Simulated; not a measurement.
# TiAl6V (V on 50 % of the Ti sites, one arrangement): which shell does photoemission see at 60 and 1486.7 eV? (LDA)

The valence band of TiAl6V (V on 50 % of the Ti sites, one arrangement) mixes several shells. Work out by hand which one leads the spectrum's area at each photon energy.

Filled states come from the projected DOS of the program (LDA, plane waves); cross sections σ and asymmetry parameters β are those of free atoms in a Dirac–Hartree–Slater calculation. A shell's area is states × σ × angular factor, which is 1 − β·P₂(cos θ)/2 for unpolarised light, with θ = 90° from the beam and P₂ = -0.500.

**At 60 eV** (states counted from 12.2 eV below the zero; other shells add 0.19 to the products' sum of 40.4):

| shell | filled states a cell | cross section (Mb an electron) | β | angular factor | product | share by hand (%) | share in the simulated spectrum (%) |
| --- | --- | --- | --- | --- | --- | --- | --- |
| Al 3s | 15.35 | 0.107 | 2.00 | 1.50 | 2.46 | 6 | 6 |
| Al 3p | 38.97 | 0.0838 | 1.35 | 1.34 | 4.37 | 11 | 11 |
| Ti 3d | 9.81 | 1.19 | 0.79 | 1.20 | 14 | 35 | 35 |
| V 3d | 12.65 | 1.3 | 0.71 | 1.18 | 19.4 | 48 | 48 |

**At 1486.7 eV** (states counted from 12.2 eV below the zero; other shells add 0.0011 to the products' sum of 0.0141):

```
shell  filled states a cell  cross section (Mb an electron)     β  angular factor  product  share by hand (%)  share in the simulated spectrum (%)
Al 3s                 15.35                        0.000347  2.00            1.50  0.00798                 57                                   56
Al 3p                 38.97                        3.97e-05  0.93            1.23   0.0019                 14                                   14
Ti 3d                  9.81                        9.17e-05  0.73            1.18  0.00106                  8                                    8
 V 3d                 12.65                        0.000139  0.77            1.19  0.00209                 15                                   15
```

V 3d leads at 60 eV and Al 3s at 1486.7 eV. Between the two energies σ of V 3d changes by a factor 1.1e-4 and that of Al 3s by 0.0032, so their ratio moves 30-fold in favour of the second. The simulated spectrum uses the same rule on the energy-resolved DOS, so the two share columns agree within a few points.

Only crystals where the two columns agree within 4 points and the lead is clear are worked in this form. Free-atom cross sections ignore the solid's final states, no escape depth or background enters, and the count of states a shell hangs on the projection.

Measured cost of the runs behind these results (LDA, spin-polarised, TiAl6V, 24 atoms, k-mesh 6×6×6, cutoff 420 eV), all on 4 threads of Intel Xeon Platinum 8488C (Sapphire Rapids), shared host:

| run | wall time |
| --- | --- |
| relaxation of atoms | 3.5 min |
| SCF, states at listed k-points, fields at the nuclei and DOS | 2 min |

[Logs are printed without paths, hosts, clocks, repeated set-up lines and the standing remarks that a program may print on its own settings, such as how far it seeks lower states.]
